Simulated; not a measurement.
# Rb on Co(0001): change of the work function, part 4 of 4

How does one ordered layer of Rb (fcc site) change the work function of Co(0001), and what dipole does each adsorbate carry?

Plane-wave DFT, PBE, built-in PAW.

So far, work function, upper face (eV): step 2 (the clean slab) 4.93; step 3 (the covered slab) 2.04; step 5 (the slab at 0.25 ML, atoms frozen) 2.04; step 6 (the substrate of the 0.25 ML cell alone) 4.93; step 7 (the adsorbate layer of the 0.25 ML cell alone) 2.29.

## 9. The same run with other settings

This step: plane-wave DFT, PBE, built-in PAW.

System of this step: Rb/Co(0001). The cell holds 17 atoms: 16 Co and 1 Rb. Its edges and angles: a = 5.020 Å, b = 5.020 Å, c = 27.360 Å, α = 90.0°, β = 90.0°, γ = 60.0°. Vacuum lies along c.

An input spoilt on purpose, to show how the run answers: it repeats the earlier run at 0.25 ML with efield.ramp_position from 0.97 to 0.454, and scf.max_iter set to 100; its output block differs too.

Contents of input.yaml:

```yaml
crystal:
  lattice:
    - [5.02, 0.0, 0.0]
    - [2.51, 4.347447527, 0.0]
    - [0.0, 0.0, 27.3599789109]
  atoms:
    - { symbol: Co, position: [0.3333333333, 0.3333333333, 0.328947622], spin: 1.81 }
    - { symbol: Co, position: [0.0, 0.0, 0.4033486296], spin: 1.75 }
    - { symbol: Co, position: [0.3333333333, 0.3333333333, 0.4781506991], spin: 1.73 }
    - { symbol: Co, position: [0.0, 0.0, 0.5492882311], spin: 1.78 }
    - { symbol: Co, position: [0.3333333333, 0.8333333333, 0.328947622], spin: 1.81 }
    - { symbol: Co, position: [0.0, 0.5, 0.4033486296], spin: 1.75 }
    - { symbol: Co, position: [0.3333333333, 0.8333333333, 0.4781506991], spin: 1.73 }
    - { symbol: Co, position: [0.0, 0.5, 0.5492882311], spin: 1.78 }
    - { symbol: Co, position: [0.8333333333, 0.3333333333, 0.328947622], spin: 1.81 }
    - { symbol: Co, position: [0.5, 0.0, 0.4033486296], spin: 1.75 }
    - { symbol: Co, position: [0.8333333333, 0.3333333333, 0.4781506991], spin: 1.73 }
    - { symbol: Co, position: [0.5, 0.0, 0.5492882311], spin: 1.78 }
    - { symbol: Co, position: [0.8333333333, 0.8333333333, 0.328947622], spin: 1.81 }
    - { symbol: Co, position: [0.5, 0.5, 0.4033486296], spin: 1.75 }
    - { symbol: Co, position: [0.8333333333, 0.8333333333, 0.4781506991], spin: 1.73 }
    - { symbol: Co, position: [0.5, 0.5, 0.5492882311], spin: 1.78 }
    - { symbol: Rb, position: [0.1666666667, 0.1666666667, 0.671052378] }
magnetization:
  spin_polarized: true
kpoints:
  mp_grid: { grid: [7, 7, 1] }
hamiltonian:
  xc: pbe
scf:
  occupations: { method: fermi_dirac, width: 0.1 }
  convergence: { dr2_threshold: 1.0e-08 }
  max_iter: 100
efield:
  axis: 3
  dipole_correction: true
  ramp_position: 0.454
  ramp_width: 0.06
relax:
  f_tol: 0.02
  max_steps: 60
  constraints: [{ sites: [0, 1, 4, 5, 8, 9, 12, 13] }]
output:
  bader: true
  dos: { projected: true, e_range: [-8, 4] }
  write_potential: true
  write_density: true
  volumetric_format: npy
```

The run is started by

```
dft run input.yaml --threads 4 --pin off --max-ram 12288MiB --backend cpu --events-out ev --progress --plain --runs-dir out
```

Numbers of over 12 decimals in the logs are rounded to 6 here.

Output:

```text
The last accepted step is kept in <dir> (removed where the run ends without a failure and the disk answers)
Engine: dft, aarch64-unknown-linux-gnu
Pseudopotentials: kind: paw
Pseudopotential: Co, paw, valence charge 17, recommended cutoff 420 eV (normal), Co.paw
Pseudopotential: Rb, paw, valence charge 9, recommended cutoff 420 eV (normal), Rb.paw
Functional definition: PBE
  parameter kappa = 0.804
  parameter beta = 0.066725
  exchange = pbe_x(kappa = kappa, mu = beta*pi^2/3)
  correlation = pbe_c(beta = beta)
Crystal: 17 atoms, lattice volume = 597.109 Å³
Basis set: ecut = 420 eV, 11749 PW (Γ), exchange–correlation on 72×72×384 points (8 copies of the dense FFT grid, shifted against one another)
Bands: 186, of which v1, the nominal top of the filled ones, is band 141 counted from 1 (140 counted from 0)
Symmetry: 6 space group operations
k-points: 8 of 49 (time reversal used)
Non-local potential: Co, projectors of the file, l = 0: 3, l = 1: 2, l = 2: 3, l = 3: 1
Non-local potential: Rb, projectors of the file, l = 0: 3, l = 1: 2, l = 2: 2
PAW form: soft (Blöchl's): semilocal exchange-correlation on the pseudo side does not see the compensation charge
PAW one-centre angular grid: Co, 590 points (default); XC on 64 Gauss nodes
PAW one-centre angular grid: Rb, 110 points (default); XC on 64 Gauss nodes
Initial density: superposition of atomic densities (neutral atoms: chi_scale 0, normalization atom)
Starting moments: Σ|m| = 28.28 μB on 16 of 17 sites
Initial wavefunctions: pseudopotential atomic-orbital guess
Functional: x = pbe(κ = 0.804, μ = 0.219515), c = pbe(β = 0.066725)
Error: efield: ion 2 (Co) at fractional coordinate 0.4782 along the field axis lies inside the sawtooth ramp with 2 of the planes that the density is read on at each end, [0.4436, 0.5244] — the ramp must sit in vacuum (an ion there feels the fictitious reversed slope); set or move the ramp (efield.ramp_position / ramp_width) or move the geometry
```

The job ended after 0.31 s (4 threads of Arm Neoverse V2, shared host; peak memory 1 GiB).

The program refused the input before any cycle.

The program's message: “Error: efield: ion 2 (Co) at fractional coordinate 0.4782 along the field axis lies inside the sawtooth ramp with 2 of the planes that the density is read on at each end, [0.4436, 0.5244] — the ramp m …”

The fault put into the input: the ramp among the atoms.

## 10. The same run with other settings

System of this step: Co(0001). The cell holds 4 atoms: 4 Co. Its edges and angles: a = 2.510 Å, b = 2.510 Å, c = 24.107 Å, α = 90.0°, β = 90.0°, γ = 60.0°. Vacuum lies along c.

An input spoilt on purpose, to show how the run answers: it repeats the earlier run at 0 ML with efield.ramp_position from 0.97 to 0.475, and scf.max_iter set to 60.

Contents of input.yaml:

```yaml
crystal:
  lattice:
    - [2.51, 0.0, 0.0]
    - [1.255, 2.1737237635, 0.0]
    - [0.0, 0.0, 24.10683]
  atoms:
    - { symbol: Co, position: [0.6666666667, 0.6666666667, 0.3733381784], spin: 1.7 }
    - { symbol: Co, position: [0.0, 0.0, 0.4577793928], spin: 1.7 }
    - { symbol: Co, position: [0.6666666667, 0.6666666667, 0.5422206072], spin: 1.7 }
    - { symbol: Co, position: [0.0, 0.0, 0.6266618216], spin: 1.7 }
magnetization:
  spin_polarized: true
kpoints:
  mp_grid: { grid: [14, 14, 1] }
hamiltonian:
  xc: pbe
scf:
  occupations: { method: fermi_dirac, width: 0.1 }
  convergence: { dr2_threshold: 1.0e-08 }
  max_iter: 60
efield:
  axis: 3
  dipole_correction: true
  ramp_position: 0.475
  ramp_width: 0.06
relax:
  f_tol: 0.02
  max_steps: 60
  constraints: [{ sites: [0, 1] }]
output:
  write_potential: true
  write_density: true
  volumetric_format: npy
```

Output:

```text
The last accepted step is kept in <dir> (removed where the run ends without a failure and the disk answers)
Engine: dft, aarch64-unknown-linux-gnu
Pseudopotentials: kind: paw
Pseudopotential: Co, paw, valence charge 17, recommended cutoff 420 eV (normal), Co.paw
Functional definition: PBE
  parameter kappa = 0.804
  parameter beta = 0.066725
  exchange = pbe_x(kappa = kappa, mu = beta*pi^2/3)
  correlation = pbe_c(beta = beta)
Crystal: 4 atoms, lattice volume = 131.528 Å³
Basis set: ecut = 420 eV, 2559 PW (Γ), exchange–correlation on 36×36×324 points (8 copies of the dense FFT grid, shifted against one another)
Bands: 45, of which v1, the nominal top of the filled ones, is band 34 counted from 1 (33 counted from 0)
Symmetry: 6 space group operations
k-points: 24 of 196 (time reversal used)
Non-local potential: Co, projectors of the file, l = 0: 3, l = 1: 2, l = 2: 3, l = 3: 1
PAW form: soft (Blöchl's): semilocal exchange-correlation on the pseudo side does not see the compensation charge
PAW one-centre angular grid: Co, 590 points (default); XC on 64 Gauss nodes
Initial density: superposition of atomic densities (neutral atoms: chi_scale 0, normalization atom)
Starting moments: Σ|m| = 6.8 μB on 4 of 4 sites
Initial wavefunctions: pseudopotential atomic-orbital guess
Functional: x = pbe(κ = 0.804, μ = 0.219515), c = pbe(β = 0.066725)
Error: efield: ion 2 (Co) at fractional coordinate 0.5422 along the field axis lies inside the sawtooth ramp with 2 of the planes that the density is read on at each end, [0.4627, 0.5473] — the ramp must sit in vacuum (an ion there feels the fictitious reversed slope); set or move the ramp (efield.ramp_position / ramp_width) or move the geometry
```

Elapsed: 0.14 s, on 4 threads; peak memory 0.31 GiB.

The program refused the input before any cycle.

The program's message: “Error: efield: ion 2 (Co) at fractional coordinate 0.5422 along the field axis lies inside the sawtooth ramp with 2 of the planes that the density is read on at each end, [0.4627, 0.5473] — the ramp m …”

The fault put into the input: the ramp among the atoms.

## 11. Summary of results

```yaml
work_function_of_the_clean_face: 4.93 eV
work_function_at_0p25_ml: 2.04 eV
dipole_per_adsorbate_at_0p25_ml_positive_end_outwards: 1.68 D
step_of_the_potential_from_the_moved_charge_at_0p25_ml_upper_less_lower_side_atoms_held: -2.89 eV
```

In words: Rb lowers the work function of Co(0001) at the lowest coverage, by 2.89 eV: the adsorbate layer has its positive end outwards. One coverage alone was completed, so no trend follows. The slab has 4 layers, at the tabulated experimental lattice constant, one starting site was run, and quantum-size effects of a slab this thin can reach one or two tenths of an eV. The magnetic order is the one reached from the typed start; other orders were not compared.

[Logs are printed without paths, hosts, clocks, repeated set-up lines and the standing remarks that a program may print on its own settings, such as how far it seeks lower states.]

[Hosts, paths, dates, database ids (printed as entryN), source tags and the programs' standing remarks are cut or masked in the printed files.]

[Maps of the electrostatic potential energy from the program leave out the sawtooth potential of an applied field or a dipole correction, so their vacuum need not be flat; planar profiles and work functions include it.]
